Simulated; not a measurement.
Computed results, one entry a study.

**Core levels around V_B-H4 in BN (F-43m)**

The cell holds 67 atoms: 31 B, 32 N and 4 H. Its edges and angles: a = 7.220 Å, b = 7.220 Å, c = 7.220 Å, α = 90.0°, β = 90.0°, γ = 90.0°. It derives from BN (space group F-43m). Nearest the centre at fractional (0.500, 0.500, 0.500): H65 at 0.73 Å, H67 at 0.74 Å, H66 at 0.74 Å, H64 at 0.74 Å, N31 at 1.80 Å, N53 at 1.80 Å, N46 at 1.80 Å, N8 at 1.80 Å.

| Quantity | Value |
| --- | --- |
| method | plane-wave PAW DFT, r2SCAN; core-level binding energies by total-energy differences with a full core hole, atom by atom |
| program | unnamed code |
| settings | cutoff 500 eV, 1×1×1 k-mesh, smearing width 0.01 eV, host energy dense -272.003 eV/atom, host miss at planned k 0.0414025 eV/atom, planned k 1x1x1 Gamma-centred, labelled N_a: 38, B_b: 0, N_c: 30, B_d: 56, N_e: 60, B_f: 40, N_g: 31, PAW set soft 2, cell from the host's, relaxed in a run of its own |
| cost | 1 run, 2.3 min in all on 4 threads of Arm Neoverse V2, shared host (the runs of this entry) |
| notes | In doubt: the core-hole state may not be the lowest, which bears on core levels. The run is spin-polarised, with a total moment of 1.00 μB a cell (absolute 1.13). One k-point samples the zone, so gaps and level spacings can miss the band edges. The program’s warnings: locked moment state unchecked and stability check not made. What this leaves open: sampling at the zone centre alone can move energies of charged and open-shell states by tenths of an eV or more in cells of this size; the images are only 7.2 Å apart; r2SCAN makes the gap too small and tends to spread out bound carriers. |
| shift of N 1s on N31, 1.8 Å from the centre | -0.45 eV |
| shift of B 1s on B57, 2.6 Å from the centre | -0.14 eV |
| shift of N 1s on N32, 4.0 Å from the centre | -0.11 eV |
| shift of B 1s on B41, 3.6 Å from the centre | -0.10 eV |

The largest shift is -0.45 eV, on N31: a lower binding energy, as for an atom that has gained charge or whose hole is screened by the defect's electrons. Total-energy differences hold the final-state screening. The far atom is only some ångströms off, so it stands for the bulk roughly; holes see their images.

[Hosts, paths, dates, database ids (printed as entryN), source tags and the programs' standing remarks are cut or masked in the printed files.]
